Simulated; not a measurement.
## SiC/Mg: a contact from a semiconductor to a metal

Aim: where the metal's Fermi level sits in the semiconductor's gap in SiC/Mg, and what the stack passes. The semiconductor is SiC zinc blende(111), undoped, with its far face capped by hydrogen, and the metal is Mg hcp(0001), in direct contact. After relaxation the nearest pair at the metal is Mg–Si at 3.00 Å, at a slant. The common net has a side of 3.097 Å, which strains the semiconductor by +0.0 % and the metal by -2.9 %, against typed lattice constants near PBE's. The first steps treat the bulk crystals alone.

Program: an electronic-structure code. Level of theory: PBE DFT, plane waves, PAW files, in the first sound run; inputs show where later runs differ. Results are calculated unless marked as measured.

## (1) The structure

The structure is cubic, space group F-43m (No. 216). The conventional cell has a = 4.380 Å, b = 4.380 Å, c = 4.380 Å, α = 90.00°, β = 90.00°, γ = 90.00°. Nearest to Si lie 4 C at 1.90 Å. Nearest to C lie 4 Si at 1.90 Å. Farther neighbours are not listed.

## (2) The strained electrode, 6 atoms, electrode SiC zinc blende(111)

The electrode is held to the junction's net and relaxed along the normal; its spacing is used for the ideal lead layers.

File input.yaml:

```yaml
crystal:
  lattice:
    - [3.097, 0.0, 0.0]
    - [-1.5485, 2.6820806755, 0.0]
    - [0.0, 0.0, 7.5866014998]
  atoms:
    - { symbol: Si, position: [0.0, 0.0, 0.0] }
    - { symbol: C, position: [0.0, 0.0, 0.25] }
    - { symbol: Si, position: [0.3333333333, 0.6666666667, 0.3333333333] }
    - { symbol: C, position: [0.3333333333, 0.6666666667, 0.5833333333] }
    - { symbol: Si, position: [0.6666666667, 0.3333333333, 0.6666666667] }
    - { symbol: C, position: [0.6666666667, 0.3333333333, 0.9166666667] }
kpoints:
  mp_grid: { grid: [12, 12, 4] }
scf:
  occupations: { method: fermi_dirac, width: 0.1 }
  max_iter: 150
hamiltonian:
  xc: pbe
relax:
  f_tol: 0.01
  max_steps: 40
  cell: { fix: [a, b, angles] }
```

The run is started by

```console
$ dft run input.yaml --threads 4 --pin off --max-ram 12288MiB --backend cpu --events-out ev --progress --plain --runs-dir out
```

Numbers of over 12 decimals in the logs are rounded to 6 here.

The log of the run:

```text
Engine: dft, aarch64-unknown-linux-gnu
Pseudopotentials: kind: paw
Pseudopotential: Si, paw, valence charge 4, recommended cutoff 420 eV (normal), Si.paw
Pseudopotential: C, paw, valence charge 4, recommended cutoff 420 eV (normal), C.paw
Functional definition: PBE
  parameter kappa = 0.804
  parameter beta = 0.066725
  exchange = pbe_x(kappa = kappa, mu = beta*pi^2/3)
  correlation = pbe_c(beta = beta)
Crystal: 6 atoms, lattice volume = 63.017 Å³
Basis set: ecut = 420 eV, 1225 PW (Γ), exchange–correlation on 48×48×108 points (8 copies of the dense FFT grid, shifted against one another)
Bands: 18, of which v1, the nominal top of the filled ones, is band 12 counted from 1 (11 counted from 0)
Symmetry: 18 space group operations
Space group: R3m (ITA 160), of the structure as read, at distance tolerance 4.0e-5 Å
k-points: 69 of 576 (time reversal used)
Non-local potential: Si, projectors of the file, l = 0: 2, l = 1: 2, l = 2: 2
Non-local potential: C, projectors of the file, l = 0: 2, l = 1: 2, l = 2: 1
PAW form: soft (Blöchl's): semilocal exchange-correlation on the pseudo side does not see the compensation charge
PAW one-centre angular grid: Si, 110 points (default); XC on 64 Gauss nodes
PAW one-centre angular grid: C, 110 points (default); XC on 64 Gauss nodes
Initial density: superposition of atomic densities (neutral atoms: chi_scale 0, normalization atom), corrected by the library's trained network
Initial wavefunctions: pseudopotential atomic-orbital guess
Functional: x = pbe(κ = 0.804, μ = 0.219515), c = pbe(β = 0.066725)
SCF iter   1: F=—  HF=-2661.480583 eV  |F-HF|=—  |Δ(HF+E_count)|=         —  Δρ=2.38e-3  dr2=3.80e-3  ethr=1.77e-3  ⟨swp⟩=5.7  Hψ=7146  notcnv=0
preconditioner: auto → none  [insulator: Δε(μ)=1.348 eV  Ē_g=11.854 eV  σ=0.100 eV  W_gap=1.00  n_scr=4 (ndim 8)  ℏωp=22.9 eV  f_vac=0.000  D(μ)=0.00/eV (n_scr^D=0)  ε∞_Penn≈4.7]
SCF iter   2: F=—  HF=-2661.480514 eV  |F-HF|=—  |Δ(HF+E_count)|=   6.86e-5  Δρ=5.54e-4  dr2=5.85e-5  ethr=1.58e-5  ⟨swp⟩=2.3  Hψ=2590  notcnv=0
SCF iter   3: F=—  HF=-2661.480679 eV  |F-HF|=—  |Δ(HF+E_count)|=   1.65e-4  Δρ=2.58e-4  dr2=1.20e-5  ethr=2.44e-7  ⟨swp⟩=2.8  Hψ=1980  notcnv=0
iter 4 did not close the SCF: its close was put off for the readings that it lacked (scf_convergence_deferred on its scf_iter line)
SCF iter   4: F=-2661.480725 eV  HF=-2661.480725 eV  |F-HF|=1.88e-7  |Δ(HF+E_count)|=   4.61e-5  Δρ=1.36e-5  dr2=5.17e-8  ethr=5.01e-8  ⟨swp⟩=2.0  Hψ=1946  notcnv=0
iter 5 did not close the SCF: its close was put off for the readings that it lacked (scf_convergence_deferred on its scf_iter line)
SCF iter   5: F=-2661.480725 eV  HF=-2661.480725 eV  |F-HF|=7.41e-10  |Δ(HF+E_count)|=   2.12e-7  Δρ=1.49e-6  dr2=9.24e-10  ethr=2.16e-10  ⟨swp⟩=2.0  Hψ=1968  notcnv=0
SCF iter   6: F=-2661.480725 eV  HF=-2661.480725 eV  |F-HF|=3.09e-11  |Δ(HF+E_count)|=  8.72e-10  Δρ=2.40e-7  dr2=2.16e-11  ethr=3.85e-12  ⟨swp⟩=1.4  Hψ=3467  notcnv=0
SCF 1 converged in 6 iterations: F = -2661.480725 eV  dr2 = 2.16e-11
  greatest PAW one-centre occupation: 0.643 electrons in one spin orbital (limit 2), on the C atom at site 5 (counted from 0), in its partial waves of l = 0
relax step   1: F+E_penalty+E_count = -2661.48072521 eV  Δ(F+E_penalty+E_count) = +0.000e0 eV  max|allowed force component| = 6.019e-4 eV/Å  Δτ_max = 0.0000 Å  P = -0.028 GPa  Ω = 63.017 Å³  fix = [a, b, alpha, beta, gamma]  reactions: a -0.015, b -0.015 GPa  (6 SCF iters, dr2 threshold 1.00e-7 eV, accepted)
Crystal: 6 atoms, lattice volume = 63.013 Å³
Initial density: handed on by an earlier stage of this run
Initial wavefunctions: those handed on with the density
iter 1 solved again at ethr=1.37e-9 eV; its pass at ethr=3.10e-3 eV (dr2=3.29e-7 eV) is discarded
SCF iter   1: F=—  HF=-2661.480711 eV  |F-HF|=—  |Δ(HF+E_count)|=         —  Δρ=2.20e-5  dr2=3.34e-7  ethr=1.37e-9  ⟨swp⟩=2.7  Hψ=6870  notcnv=0
preconditioner: auto → none  [insulator: Δε(μ)=1.373 eV  Ē_g=11.864 eV  σ=0.100 eV  W_gap=1.00  n_scr=4 (ndim 8)  ℏωp=22.9 eV  f_vac=0.000  D(μ)=0.00/eV (n_scr^D=0)  ε∞_Penn≈4.7]
SCF iter   2: F=—  HF=-2661.480735 eV  |F-HF|=—  |Δ(HF+E_count)|=   2.39e-5  Δρ=5.92e-6  dr2=1.72e-8  ethr=1.37e-9  ⟨swp⟩=2.0  Hψ=2070  notcnv=0
iter 3 did not close the SCF: its close was put off for the readings that it lacked (scf_convergence_deferred on its scf_iter line)
SCF iter   3: F=-2661.480735 eV  HF=-2661.480735 eV  |F-HF|=8.64e-11  |Δ(HF+E_count)|=   4.45e-9  Δρ=1.91e-6  dr2=1.30e-9  ethr=7.19e-11  ⟨swp⟩=2.1  Hψ=2054  notcnv=0
iter 4 did not close the SCF: its close was put off for the readings that it lacked (scf_convergence_deferred on its scf_iter line)
SCF iter   4: F=-2661.480735 eV  HF=-2661.480735 eV  |F-HF|=1.64e-11  |Δ(HF+E_count)|=  2.50e-11  Δρ=3.09e-7  dr2=2.37e-11  ethr=5.40e-12  ⟨swp⟩=2.0  Hψ=2072  notcnv=0
iter 5 did not close the SCF: its close was put off for the readings that it lacked (scf_convergence_deferred on its scf_iter line)
SCF iter   5: F=-2661.480735 eV  HF=-2661.480735 eV  |F-HF|=9.09e-13  |Δ(HF+E_count)|=  1.86e-11  Δρ=2.91e-8  dr2=3.26e-13  ethr=1.00e-12  ⟨swp⟩=1.0  Hψ=1242  notcnv=0
iter 6 did not close the SCF: its close was put off for the readings that it lacked (scf_convergence_deferred on its scf_iter line)
SCF iter   6: F=-2661.480735 eV  HF=-2661.480735 eV  |F-HF|=4.55e-13  |Δ(HF+E_count)|=  4.55e-13  Δρ=5.73e-9  dr2=1.10e-14  ethr=1.00e-12  ⟨swp⟩=1.0  Hψ=1242  notcnv=0
SCF iter   7: F=-2661.480735 eV  HF=-2661.480735 eV  |F-HF|=0.00e0  |Δ(HF+E_count)|=  1.36e-12  Δρ=1.24e-9  dr2=7.56e-16  ethr=1.00e-12  ⟨swp⟩=1.0  Hψ=2760  notcnv=0
SCF 2 converged in 7 iterations: F = -2661.480735 eV  dr2 = 7.56e-16
relax step   2: F+E_penalty+E_count = -2661.48073472 eV  Δ(F+E_penalty+E_count) = -9.504e-6 eV  max|allowed force component| = 1.022e-3 eV/Å  Δτ_max = 0.0000 Å  P = -0.011 GPa  Ω = 63.013 Å³  energy of the carried Pulay correction = +8.637e-6 eV  fix = [a, b, alpha, beta, gamma]  reactions: a -0.010, b -0.010 GPa  (7 SCF iters, dr2 threshold 7.10e-9 eV, accepted)
Initial wavefunctions: pseudopotential atomic-orbital guess (no wavefunctions were taken with the density)
iter 1 solved again at ethr=7.88e-8 eV; its pass at ethr=3.10e-3 eV (dr2=1.89e-5 eV) is discarded
SCF iter   1: F=—  HF=-2661.480711 eV  |F-HF|=—  |Δ(HF+E_count)|=         —  Δρ=4.10e-6  dr2=4.73e-9  ethr=7.88e-8  ⟨swp⟩=3.0  Hψ=10492  notcnv=0
eigensolver tolerance schedule: the retry pair's looser diagonalisation over-reported the residual by 3996.91 of it (diagonalisation noise at 0.11 of the residual, at the tolerance the schedule requests for it); recorded, not acted on — ethr = c·dr2/N_el stays at c = 1.0e-1
SCF iter   2: F=—  HF=-2661.480735 eV  |F-HF|=—  |Δ(HF+E_count)|=   2.40e-5  Δρ=2.24e-6  dr2=1.79e-9  ethr=1.97e-11  ⟨swp⟩=3.0  Hψ=2815  notcnv=0
SCF iter   3: F=—  HF=-2661.480735 eV  |F-HF|=—  |Δ(HF+E_count)|=  2.13e-10  Δρ=1.44e-6  dr2=6.54e-10  ethr=7.44e-12  ⟨swp⟩=1.0  Hψ=1242  notcnv=0
SCF iter   4: F=—  HF=-2661.480735 eV  |F-HF|=—  |Δ(HF+E_count)|=  4.27e-11  Δρ=9.20e-7  dr2=2.44e-10  ethr=2.73e-12  ⟨swp⟩=1.0  Hψ=1242  notcnv=0
SCF iter   5: F=—  HF=-2661.480735 eV  |F-HF|=—  |Δ(HF+E_count)|=  1.82e-12  Δρ=7.00e-7  dr2=1.37e-10  ethr=1.02e-12  ⟨swp⟩=1.0  Hψ=1242  notcnv=0
SCF iter   6: F=—  HF=-2661.480735 eV  |F-HF|=—  |Δ(HF+E_count)|=  9.09e-13  Δρ=5.39e-7  dr2=8.16e-11  ethr=1.00e-12  ⟨swp⟩=1.0  Hψ=1242  notcnv=0
iter 7 did not close the SCF: its close was put off for the readings that it lacked (scf_convergence_deferred on its scf_iter line)
SCF iter   7: F=-2661.480735 eV  HF=-2661.480735 eV  |F-HF|=1.82e-12  |Δ(HF+E_count)|=  9.09e-13  Δρ=2.86e-7  dr2=2.31e-11  ethr=1.00e-12  ⟨swp⟩=1.0  Hψ=1242  notcnv=0
iter 8 did not close the SCF: its close was put off for the readings that it lacked (scf_convergence_deferred on its scf_iter line)
SCF iter   8: F=-2661.480735 eV  HF=-2661.480735 eV  |F-HF|=4.55e-13  |Δ(HF+E_count)|=  9.09e-13  Δρ=1.04e-7  dr2=3.04e-12  ethr=1.00e-12  ⟨swp⟩=1.0  Hψ=1242  notcnv=0
iter 9 did not close the SCF: its close was put off for the readings that it lacked (scf_convergence_deferred on its scf_iter line)
SCF iter   9: F=-2661.480735 eV  HF=-2661.480735 eV  |F-HF|=4.55e-13  |Δ(HF+E_count)|=  9.09e-13  Δρ=3.64e-8  dr2=3.63e-13  ethr=1.00e-12  ⟨swp⟩=1.0  Hψ=1242  notcnv=0
iter 10 did not close the SCF: its close was put off for the readings that it lacked (scf_convergence_deferred on its scf_iter line)
SCF iter  10: F=-2661.480735 eV  HF=-2661.480735 eV  |F-HF|=1.36e-12  |Δ(HF+E_count)|=  4.55e-13  Δρ=3.81e-10  dr2=8.67e-17  ethr=1.00e-12  ⟨swp⟩=1.0  Hψ=1242  notcnv=0
SCF iter  11: F=-2661.480735 eV  HF=-2661.480735 eV  |F-HF|=9.09e-13  |Δ(HF+E_count)|=  9.09e-13  Δρ=4.02e-10  dr2=8.26e-17  ethr=1.00e-12  ⟨swp⟩=1.0  Hψ=2766  notcnv=0
SCF 3 converged in 11 iterations: F = -2661.480735 eV  dr2 = 8.26e-17
relax step   3: F+E_penalty+E_count = -2661.48073472 eV  Δ(F+E_penalty+E_count) = +2.274e-12 eV  max|allowed force component| = 1.022e-3 eV/Å  Δτ_max = 0.0000 Å  P = -0.012 GPa  Ω = 63.013 Å³  fix = [a, b, alpha, beta, gamma]  reactions: a -0.011, b -0.011 GPa  stress off target by 1.37e-2 GPa on what of the cell is left free  SCF on the basis re-selected at this cell (its energy is not comparable with the rows above)  (11 SCF iters)
basis re-selected at this cell: Δ(F+E_penalty+E_count) = +2.274e-12 eV, ΔP = -0.000 GPa vs the last step (what re-selecting the basis moved, of the pressure what is left beyond the Pulay correction that the steps carried, after the strain that the cell walked since its last selection, with what the two solves' SCF thresholds leave and, on support functions, any second-order correction that the steps lacked; it is no  [...]
SCF converged after 11 iterations
Free energy (F): -2661.480735 eV
Harris-Foulkes:  -2661.480735 eV  (|F-HF|=9.09e-13)
Internal energy: -2661.480680 eV  (E = F + TS)
E sigma→0 (E₀):  -2661.480708 eV
Entropy (-TS):   -0.000054 eV (-0.009 meV/atom)
Fermi energy:    10.071551 eV
--- Per-component energies (eV) ---
  E_band       = 82.509951
  E_kinetic    = 404.742827
  E_local      = -315.956988  (includes V_loc(G=0)·N_el)
  E_nonlocal   = 154.990211
  E_hartree    = 96.611039
  E_xc         = -315.708293
  E_vxc        = -327.066085  (∫ρ·V_xc dr)
  E_paw        = -1836.062422  (= ΣΔE_a)
  E_vpaw       = -27.422126  (= ΣTr[D̂ρ^β])
  E_aug_tail   = 0.000034  (compensation charges beyond the density's cutoff)
  E_ewald      = -850.097088
  E_smearing   = -0.000054  (= −TS)
  E_closure    = 0.000000  (closes the sum)
  Σ components = -2661.480735   (vs F -2661.480735, Δ=0.00e0)
--- Forces (eV/Å), atoms counted from 1 ---
  atom   1  Si    -0.00000000     0.00000000     0.00102225
  atom   2  C      0.00000000    -0.00000000    -0.00102214
  atom   3  Si    -0.00000000     0.00000000     0.00102225
  atom   4  C      0.00000000    -0.00000000    -0.00102214
  atom   5  Si    -0.00000000     0.00000000     0.00102225
  atom   6  C      0.00000000    -0.00000000    -0.00102214
  max |Σ_I F_I| component: 3.54e-7 eV/Å
--- Stress (GPa, compression-positive) ---
       -0.010601       0.000000      -0.000000
        0.000000      -0.010601      -0.000000
       -0.000000      -0.000000      -0.013740
  P = ⅓ Tr σ = -0.0116 GPa (-0.116 kbar)
--- Relaxed structure (2 steps of the walk, 2 accepted, 1 SCFs on fresh bases) ---
  F+E_penalty+E_count = -2661.48073472 eV   max|allowed force component| = 1.022e-3 eV/Å   (the final SCF, on the basis selected at the relaxed cell)
  cell:  # Å, volume = 63.0125 Å³
    - [3.097000, 0, 0]
    - [-1.548500, 2.682081, 0]
    - [0, 0, 7.586017]
  atoms:
    - { symbol: Si, position: [0, 0, -3.873759538431512e-6] }
    - { symbol: C, position: [0, 0, 0.250004] }
    - { symbol: Si, position: [0.333333, 0.666667, 0.333329] }
    - { symbol: C, position: [0.333333, 0.666667, 0.583337] }
    - { symbol: Si, position: [0.666667, 0.333333, 0.666663] }
    - { symbol: C, position: [0.666667, 0.333333, 0.916671] }
```

Wall time 7.1 s (4 threads of Arm Neoverse V1, shared host); peak memory 0.43 GiB.

Little changed from the start: no atom moved by 0.005 Å and no cell edge by 0.1 %.

Numbers from this step:

- free energy: -2661.4807 eV
- Fermi energy: 10.07 eV
- pressure: -0.01165 GPa

## (3) Layer spacing of the electrode, 2 atoms, electrode Mg hcp(0001)

System of this step: Mg. It takes space group P6_3/mmc (No. 194, hexagonal). Conventional cell: a = 3.097 Å, b = 3.097 Å, c = 5.296 Å, α = 90.00°, β = 90.00°, γ = 120.00°. Nearest to Mg lie 12 Mg at 3.10 to 3.20 Å.

The electrode is held to the junction's net and relaxed along the normal; its spacing is used for the ideal lead layers.

input.yaml, the sections that differ from step 2:

```yaml
crystal:
  lattice:
    - [3.097, 0.0, 0.0]
    - [-1.5485, 2.6820806755, 0.0]
    - [0.0, 0.0, 5.295915047]
  atoms:
    - { symbol: Mg, position: [0.0, 0.0, 0.0] }
    - { symbol: Mg, position: [0.3333333333, 0.6666666667, 0.5] }
kpoints:
  mp_grid: { grid: [12, 12, 6] }
# scf, hamiltonian, relax: as in step 2
```

The log of the run:

```text
[...]
Crystal: 2 atoms, lattice volume = 43.990 Å³
Basis set: ecut = 420 eV, 869 PW (Γ), exchange–correlation on 48×48×72 points (8 copies of the dense FFT grid, shifted against one another)
Bands: 14, of which v1, the nominal top of the filled ones, is band 10 counted from 1 (9 counted from 0)
Symmetry: 24 space group operations
[...]
k-points: 76 of 864
[...]
SCF iter   1: F=—  HF=-3847.588999 eV  |F-HF|=—  |Δ(HF+E_count)|=         —  Δρ=7.49e-4  dr2=2.72e-4  ethr=1.77e-3  ⟨swp⟩=5.1  Hψ=5342  notcnv=0
[...]
SCF iter   6: F=-3847.588725 eV  HF=-3847.588725 eV  |F-HF|=2.05e-9  |Δ(HF+E_count)|=   9.72e-8  Δρ=4.10e-6  dr2=7.23e-9  ethr=5.00e-10  ⟨swp⟩=4.0  Hψ=3081  notcnv=0
SCF 1 converged in 6 iterations: F = -3847.588725 eV  dr2 = 7.23e-9
[...]
relax step   1: F+E_penalty+E_count = -3847.58872482 eV  Δ(F+E_penalty+E_count) = +0.000e0 eV  max|allowed force component| = 4.395e-17 eV/Å  Δτ_max = 0.0000 Å  P = +1.878 GPa  Ω = 43.990 Å³  fix = [a, b, alpha, beta, gamma]  reactions: a +3.189, b +3.189 GPa  (6 SCF iters, dr2 threshold 1.00e-7 eV, accepted)
Crystal: 2 atoms, lattice volume = 43.678 Å³
[...]
SCF iter   3: F=-3847.589847 eV  HF=-3847.589848 eV  |F-HF|=9.68e-8  |Δ(HF+E_count)|=   3.72e-6  Δρ=2.01e-5  dr2=1.94e-7  ethr=1.00e-9  ⟨swp⟩=4.0  Hψ=4134  notcnv=0
SCF 2 converged in 3 iterations: F = -3847.589847 eV  dr2 = 1.94e-7
relax step   2: F+E_penalty+E_count = -3847.58984748 eV  Δ(F+E_penalty+E_count) = -1.123e-3 eV  max|allowed force component| = 1.110e-16 eV/Å  Δτ_max = 0.0000 Å  P = +2.137 GPa  Ω = 43.678 Å³  energy of the carried Pulay correction = +6.835e-6 eV  fix = [a, b, alpha, beta, gamma]  reactions: a +3.399, b +3.399 GPa  (3 SCF iters, dr2 threshold 2.00e-7 eV, accepted)
Crystal: 2 atoms, lattice volume = 43.340 Å³
[...]
SCF iter   3: F=-3847.590171 eV  HF=-3847.590171 eV  |F-HF|=5.49e-10  |Δ(HF+E_count)|=   2.22e-6  Δρ=3.34e-6  dr2=4.03e-9  ethr=1.00e-9  ⟨swp⟩=4.0  Hψ=4136  notcnv=0
SCF 3 converged in 3 iterations: F = -3847.590171 eV  dr2 = 4.03e-9
relax step   3: F+E_penalty+E_count = -3847.59017092 eV  Δ(F+E_penalty+E_count) = -3.234e-4 eV  max|allowed force component| = 4.857e-17 eV/Å  Δτ_max = 0.0000 Å  P = +2.436 GPa  Ω = 43.340 Å³  energy of the carried Pulay correction = +1.430e-5 eV  fix = [a, b, alpha, beta, gamma]  reactions: a +3.599, b +3.599 GPa  (3 SCF iters, dr2 threshold 2.00e-7 eV, accepted)
[...]
relax step   4: F+E_penalty+E_count = -3847.59019230 eV  Δ(F+E_penalty+E_count) = -2.138e-5 eV  max|allowed force component| = 3.701e-17 eV/Å  Δτ_max = 0.0000 Å  P = +2.378 GPa  Ω = 43.404 Å³  energy of the carried Pulay correction = +1.288e-5 eV  fix = [a, b, alpha, beta, gamma]  reactions: a +3.564, b +3.564 GPa  (3 SCF iters, dr2 threshold 2.99e-8 eV, accepted)
[...]
SCF iter   4: F=-3847.590180 eV  HF=-3847.590180 eV  |F-HF|=9.09e-13  |Δ(HF+E_count)|=  1.54e-10  Δρ=7.23e-8  dr2=6.55e-13  ethr=1.00e-12  ⟨swp⟩=5.2  Hψ=3906  notcnv=0
SCF 5 converged in 4 iterations: F = -3847.590180 eV  dr2 = 6.55e-13
relax step   5: F+E_penalty+E_count = -3847.59017958 eV  Δ(F+E_penalty+E_count) = +1.272e-5 eV  max|allowed force component| = 4.626e-17 eV/Å  Δτ_max = 0.0000 Å  P = +2.378 GPa  Ω = 43.404 Å³  fix = [a, b, alpha, beta, gamma]  reactions: a +3.564, b +3.564 GPa  stress off target by 5.38e-3 GPa on what of the cell is left free  SCF on the basis re-selected at this cell (its energy is not comparable with the rows above)  (4 SCF iters)
[...]
SCF converged after 4 iterations
Free energy (F): -3847.590180 eV
[...]
Internal energy: -3847.561008 eV  (E = F + TS)
E sigma→0 (E₀):  -3847.575594 eV
Entropy (-TS):   -0.029172 eV (-14.586 meV/atom)
Fermi energy:    6.125228 eV
[...]
--- Stress (GPa, compression-positive) ---
        3.563745      -0.000000       0.000000
        0.000000       3.563745      -0.000000
        0.000000      -0.000000       0.005380
  P = ⅓ Tr σ = 2.3776 GPa (23.776 kbar)
--- Relaxed structure (4 steps of the walk, 4 accepted, 1 SCFs on fresh bases) ---
[...]
cell:  # Å, volume = 43.4040 Å³
    - [3.097000, 0, 0]
    - [-1.548500, 2.682081, 0]
    - [0, 0, 5.225364]
  atoms:
    - { symbol: Mg, position: [9.251858539620026e-18, -5.088522196306342e-17, 0] }
    - { symbol: Mg, position: [0.333333, 0.666667, 0.5] }
```

Run time: 2.4 s. Hardware: 4 threads; peak memory 0.32 GiB; 8.5 s of CPU time.

Step by step:

| step | energy less that of the first step (eV) | largest force component (eV/Å) | pressure (GPa) | volume (Å³) |
| --- | --- | --- | --- | --- |
| 1 | 0.0000 | 0.0000 | 1.88 | 43.99 |
| 2 | -0.0011 | 0.0000 | 2.14 | 43.68 |
| 3 | -0.0014 | 0.0000 | 2.44 | 43.34 |
| 4 | -0.0015 | 0.0000 | 2.38 | 43.40 |
| 5* | -0.0015 | 0.0000 | 2.38 | 43.40 |

Relaxation steps marked * repeat the geometry before them on a plane-wave basis chosen anew for their cell, so energy and pressure can jump there.

Forces are held to the 24 operations that the run works with; a distortion that breaks them can't arise in this run.

| conventional cell, symmetrised | before | after | change |
| --- | --- | --- | --- |
| a (Å) | 3.097 | 3.097 | -0.0 % |
| b (Å) | 3.097 | 3.097 | -0.0 % |
| c (Å) | 5.296 | 5.225 | -1.3 % |
| volume (Å³/atom) | 22.00 | 21.70 | -1.3 % |

Final coordinates:

```xyz
2
Lattice="3.0970 0.0000 0.0000 -1.5485 2.6821 0.0000 0.0000 0.0000 5.2254" Properties=species:S:1:pos:R:3 pbc="T T T"
Mg    0.0000    0.0000    0.0000
Mg    0.0000    1.7881    2.6127
```

This step gave:

- free energy: -3847.5902 eV
- Fermi energy: 6.125 eV
- pressure: 2.378 GPa

[end of part 1 of 5]

[Logs are printed without paths, hosts, clocks, repeated set-up lines and the standing remarks that a program may print on its own settings, such as how far it seeks lower states.]

[Hosts, paths, dates, database ids (printed as entryN), source tags and the programs' standing remarks are cut or masked in the printed files.]
